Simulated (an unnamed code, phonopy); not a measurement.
# Grüneisen parameters and expansion of BiB (hypothetical, F-43m), part 4 of 4

Aim: how the vibrations of BiB (hypothetical) shift with volume, and the expansion that follows. The crystal structure is hypothetical: it was made by swapping elements on a known structure type.

unnamed code; DFT PBE, scalar-relativistic, plane waves, PAW.

So far. Step 15 (Lattice dynamics at this volume, occupations fixed): No mode is imaginary beyond numerical noise at the solved wavevectors. The highest zone-centre mode (no LO–TO term) moved by +3.2 % for a volume change of -3.0 %. Step 16 (A cell at another volume, V/V0 1.05): The run ends at a pressure of -3.16 GPa.

### Step 17. Phonons, occupations Gaussian, smearing width 0.01 eV (run 2)

The same q-mesh and k-mesh are kept at every volume, so that much of their error can cancel in the differences.

Input file input.yaml:

```yaml
crystal:
  lattice:
    - [0.0, 2.8066354342, 2.8066354342]
    - [2.8066354342, 0.0, 2.8066354342]
    - [2.8066354342, 2.8066354342, 0.0]
  atoms:
    - { symbol: B, position: [0.0, 0.0, 0.0] }
    - { symbol: Bi, position: [0.25, 0.25, 0.25] }
kpoints:
  mp_grid: { grid: [12, 12, 12] }
hamiltonian:
  xc: pbe
scf:
  occupations: { method: gaussian, width: 0.01 }
output:
  eigenvalues: true
phonons:
  method: dfpt
  qmesh: [4, 4, 4]
  temperatures: { t_max: 1000, t_step: 50 }
  qpath:
    path:
      - [[0.0, 0.0, 0.0], [-0.5, -0.5, 0.0], [-0.375, -0.375, 0.25]]
      - [[-0.375, 0.0, 0.375], [0.0, 0.0, 0.0], [0.0, 0.0, 0.5], [-0.5, -0.25, 0.25], [-0.5, -0.5, 0.0]]
    npoints: 10
```

Run with:

```bash
dft run input.yaml --threads 4 --pin off --max-ram 8192MiB --backend cpu --events-out ev --progress --plain --runs-dir out
```

Numbers of over 12 decimals in the logs are rounded to 6 here.

Log:

```text
[...]
Crystal: 2 atoms, lattice volume = 44.217 Å³
Basis set: ecut = 420 eV, 869 PW (Γ), exchange–correlation on 54×54×54 points (8 copies of the dense FFT grid, shifted against one another)
Bands: 13, of which v1, the nominal top of the filled ones, is band 9 counted from 1 (8 counted from 0)
Symmetry: 24 space group operations
k-points: 72 of 1728 (time reversal used)
[...]
k-point 71: bands = [... 5 lower, -1.3310, 2.3204, 5.3737, 5.7366, 12.6807, 13.4389, 14.3049, 15.5498]
[...]
ASR residual: 2.734e-5 → 0.000e0 eV/Å²; symmetrization residual: 6.750e-8 eV/Å²
  ASR residual per site (eV/Å²): 2.73e-5 5.24e-6
  Γ frequencies (cm⁻¹): 0.00 0.00 0.00 429.19 429.19 429.19
--- Phonons (arbitrary-q DFPT): 8 irreducible q on the 4×4×4 mesh ---
[...]
interpolated dispersion: 62 rows × 6 modes
[...]
[key lines of the parts left out:]
SCF converged after 8 iterations
Free energy (F): -12550.856789 eV
Fermi energy:    9.565119 eV
```

The job ended after 3.3 min (4 threads of Arm Neoverse V2, shared host; peak memory 2.5 GiB; 13 min of CPU time).

No LO-TO term. Phonon branches along the path, in cm⁻¹:

```
    point  branch 1  branch 2  branch 3  branch 4  branch 5  branch 6
        Γ         0         0         0       429       429       429
  halfway        66        66       102       456       456       506
        X        84        84       144       438       438       517
  halfway        85        91       140       437       441       510
        U        84       103       128       433       444       495
jump to K        84       103       128       433       444       495
  halfway        57        78       103       471       472       489
        Γ         0         0         0       429       429       429
  halfway        49        49       100       475       475       495
        L        62        62       140       468       468       497
  halfway        78        92       127       444       456       484
        W        96       110       119       437       446       483
  halfway        90        93       136       438       440       503
        X        84        84       144       438       438       517
```

The phonon branches as a text plot (rows in cm⁻¹):

```
    506 |      ***********                   ******          ****
    485 |   ***           **********       ****    **********
    463 |  *****             ********     **   *********
    442 | **    ***************     **  **           ************
    420 |*                            **
    399 |
    377 |
    356 |
    334 |
    312 |
    291 |
    269 |
    248 |
    226 |
    205 |
    183 |
    162 |
    140 |         ********                     *******       ****
    119 |       **        ******             **       *******
     97 |      *       ***********          *         *********
     75 |   ********************* **       *       *****       **
     54 |  * **                 *****     * ********
     32 | ***                     ****   ***
     11 |**                          ****
         Γ           X  U|K            Γ         L        W     X
```

No mode is imaginary beyond numerical noise at the solved wavevectors. The highest zone-centre mode (no LO–TO term) moved by -16.6 % for a volume change of +5.0 %.

### Step 18. Mode Grüneisen parameters

This step: DFT PBE, scalar-relativistic, plane waves, PAW (phonopy 4.10.0).

Numbers from this step:

```
share of modes with a negative Grüneisen parameter : 0.005
```

Mean Grüneisen, by row:

```
T (K)  heat-capacity-weighted mean  root mean square
   50                        0.601             0.717
  100                          0.7             0.817
  200                        0.875             0.988
  300                        0.949             1.052
  500                        0.993             1.089
  800                        1.009             1.101
```

The mean mode Grueneisen parameter by wavenumber:

```
wavenumber (cm⁻¹)  mean mode Grueneisen parameter
                9                           0.497
               27                           0.638
               46                           0.467
               64                           0.322
               82                           0.402
              100                            0.76
              118                            1.11
              137                            1.18
              155                            1.17
              173                               -
              191                               -
              209                               -
              228                               -
              246                               -
              264                               -
              282                               -
              300                               -
              319                               -
              337                               -
              355                               -
              373                               -
              392                               -
              410                               -
              428                               -
              446                               -
              464                             1.5
              483                             1.4
              501                            1.24
              519                            1.33
              537                            1.22
```

Volume series, by row:

```
 V/V0  V (Å³/atom)  pressure (GPa)  E - E0 (meV/atom)  gap (eV)  zero-point energy (meV/atom)  lowest on the path (cm⁻¹)  highest at Gamma without the LO-TO term (cm⁻¹)
 0.97        20.42           2.389              4.578     0.382                         57.41                          0                                           531.1
0.985        20.74           1.144              1.113     0.267                         56.33                          0                                             523
    1        21.06               0                  0     0.154                         55.28                          0                                           514.9
1.015        21.37          -1.052              1.059     0.042                         54.26                          0                                           506.6
 1.03        21.69          -1.988              4.055         0                         53.16                          0                                           439.8
 1.05        22.11          -3.159              10.85         0                         51.86                          0                                           429.2
```

Optical frequency at Gamma without the LO-TO term, mode 4 against V/V0:

```
  V/V0  optical frequency at Gamma without the LO-TO term, mode 4 (cm⁻¹)
0.9700                                                               531
0.9850                                                               523
1.0000                                                               515
1.0150                                                               507
1.0300                                                               440
1.0500                                                               429
```

Grüneisen at points, by row:

```
point  branch  frequency (cm⁻¹)  mode Grüneisen parameter
    Γ       4             514.9                      1.06
    Γ       6             521.4                      1.22
    X       1              84.4                      0.06
    X       3             152.7                      1.15
    X       4               473                      1.51
    X       6             546.1                      1.13
    U       1              85.1                      0.14
    U       2             107.6                       0.8
    U       3             135.8                      1.19
    U       4               468                      1.52
    U       5             478.5                      1.46
    U       6             530.1                      1.35
    K       1              85.1                      0.14
    K       2             107.6                       0.8
    K       3             135.8                      1.19
    K       4               468                      1.52
    K       5             478.5                      1.46
    K       6             530.1                      1.35
    L       1              61.7                     -0.16
    L       3             149.3                      1.21
    L       4             498.4                      1.25
    L       6             528.4                      1.24
    W       1              98.4                      0.58
    W       2             113.5                      0.69
    W       3             126.4                      1.25
    W       4             472.5                      1.57
    W       5             475.3                      1.33
    W       6             520.7                       1.5
```

### Step 19. Quasi-harmonic fit by phonopy

This step gave:

| Quantity | Value |
| --- | --- |
| volume expansion coefficient at 300 K | 22.68 1e-6/K |
| isothermal bulk modulus at 300 K | 68.85 GPa |
| C_P at 300 K | 20.39 J/mol-atom/K |
| Grüneisen parameter at 300 K | 0.989 |

Table of energy (each curve on its own zero) by volume; values in meV/atom:

```
volume (Å³/atom)  static  F at 0 K  F at 300 K  F at 1300 K
          20.424    4.58      7.27        8.55         18.1
          20.740    1.11      2.73        3.53         9.38
          21.056       0      0.57        0.87         3.05
          21.372    1.06       0.6         0.4        -1.12
          21.687    4.06       2.5        1.75        -3.77
          22.108    10.8      7.99        6.55        -3.96
```

Phonopy-qha, vinet fit of F(V) at each temperature; no electronic free energy. Qha vinet, by row:

```
T (K)  fitted volume (Å³/atom)  alpha_V (1e-6/K)  B_T (GPa)  C_P (J/mol-atom/K)  Grueneisen
  100                    21.22              9.01      70.31               11.21      0.7256
  150                    21.24             13.06      70.05               14.15      0.8296
  200                    21.25             17.07       69.7               16.82      0.9083
  250                    21.27             20.28      69.29               18.89      0.9581
  300                    21.29             22.68      68.85               20.39      0.9893
  350                    21.32             24.47       68.4               21.47        1.01
  400                    21.35             25.84      67.94               22.27       1.025
  450                    21.37             26.91      67.48               22.87       1.035
  500                     21.4             27.77      67.03               23.33       1.043
  550                    21.43             28.48      66.59                23.7        1.05
  600                    21.46             29.08      66.15                  24       1.055
  650                     21.5             29.59      65.73               24.25        1.06
  700                    21.53             30.04      65.32               24.46       1.064
  750                    21.56             30.44      64.92               24.64       1.067
  800                    21.59             30.79      64.53                24.8        1.07
  850                    21.63             31.11      64.16               24.94       1.072
  900                    21.66              31.4       63.8               25.06       1.075
  950                     21.7             31.66      63.46               25.17       1.077
 1000                    21.73             31.89      63.14               25.28       1.078
 1050                    21.77             32.11      62.82               25.38        1.08
 1100                     21.8              32.3      62.53               25.47       1.081
 1150                    21.84             32.47      62.25               25.56       1.082
 1200                    21.87             32.61      61.99               25.64       1.082
```

Table of volume expansion coefficient, phonopy-qha, Vinet by temperature:

```
temperature (K)  volume expansion coefficient, phonopy-qha, Vinet (1e-6/K)
             75                                                       7.11
            125                                                       11.0
            175                                                       15.1
            225                                                       18.8
            300                                                       22.7
            350                                                       24.5
            400                                                       25.8
            450                                                       26.9
            500                                                       27.8
            550                                                       28.5
            600                                                       29.1
            675                                                       29.8
            725                                                       30.2
            775                                                       30.6
            825                                                       31.0
            875                                                       31.3
            925                                                       31.5
            975                                                       31.8
           1050                                                       32.1
           1100                                                       32.3
           1150                                                       32.5
           1200                                                       32.6
```

The fit gives a volume expansion of 22.7 × 10⁻⁶/K at 300 K.

### Step 20. What came out

| Quantity | Value |
| --- | --- |
| volume expansion coefficient at 300 K | 22.68 1e-6/K |
| isothermal bulk modulus at 300 K | 68.85 GPa |
| C_P at 300 K | 20.39 J/mol-atom/K |
| Grüneisen parameter at 300 K | 0.989 |
| mean mode Grüneisen parameter at 300 K | 0.949 |

What this shows: Near room temperature BiB (hypothetical) expands by 22.7 × 10⁻⁶/K in volume by PBE, with C_P = 20.4 J/(mol K) per mole of atoms and B_T = 68.8 GPa. The table stops at 1200 K because beyond it the fitted volume comes within 1 % of the largest computed cell, where the fit loses its support. C_P at room temperature is 82 % of the classical 3R an atom, so the stiffest modes are still partly frozen out. The heat-capacity-weighted Grüneisen parameter goes from 0.601 at 50 K to 1.01 at 800 K. Weighting γ by the density of states and each mode's heat capacity at 300 K, modes below 180 cm⁻¹ give about 44 % of the sum of γC that drives the expansion, those up to 360 cm⁻¹ 0 % and the rest 56 %. Among the labelled points γ is largest for branch 4 at W (472 cm⁻¹, 1.6) and most negative for branch 1 at L (61.7 cm⁻¹, -0.16). The interpolation has no quadrupole term, so branches near the zone centre are less sure, since this crystal has sites that are not centres of inversion. The gap is near zero in part of this series and the runs use smearing, so partly filled states at the band edge can make or hide a soft mode on these k-meshes; denser meshes were not tried.

[Logs are printed without paths, hosts, clocks, repeated set-up lines and the standing remarks that a program may print on its own settings, such as how far it seeks lower states.]

[Hosts, paths, dates, database ids (printed as entryN), source tags and the programs' standing remarks are cut or masked in the printed files.]

[A step with changed settings may run another functional than the one named; its input shows which.]

[Of the runs on displaced cells, only some may be shown.]
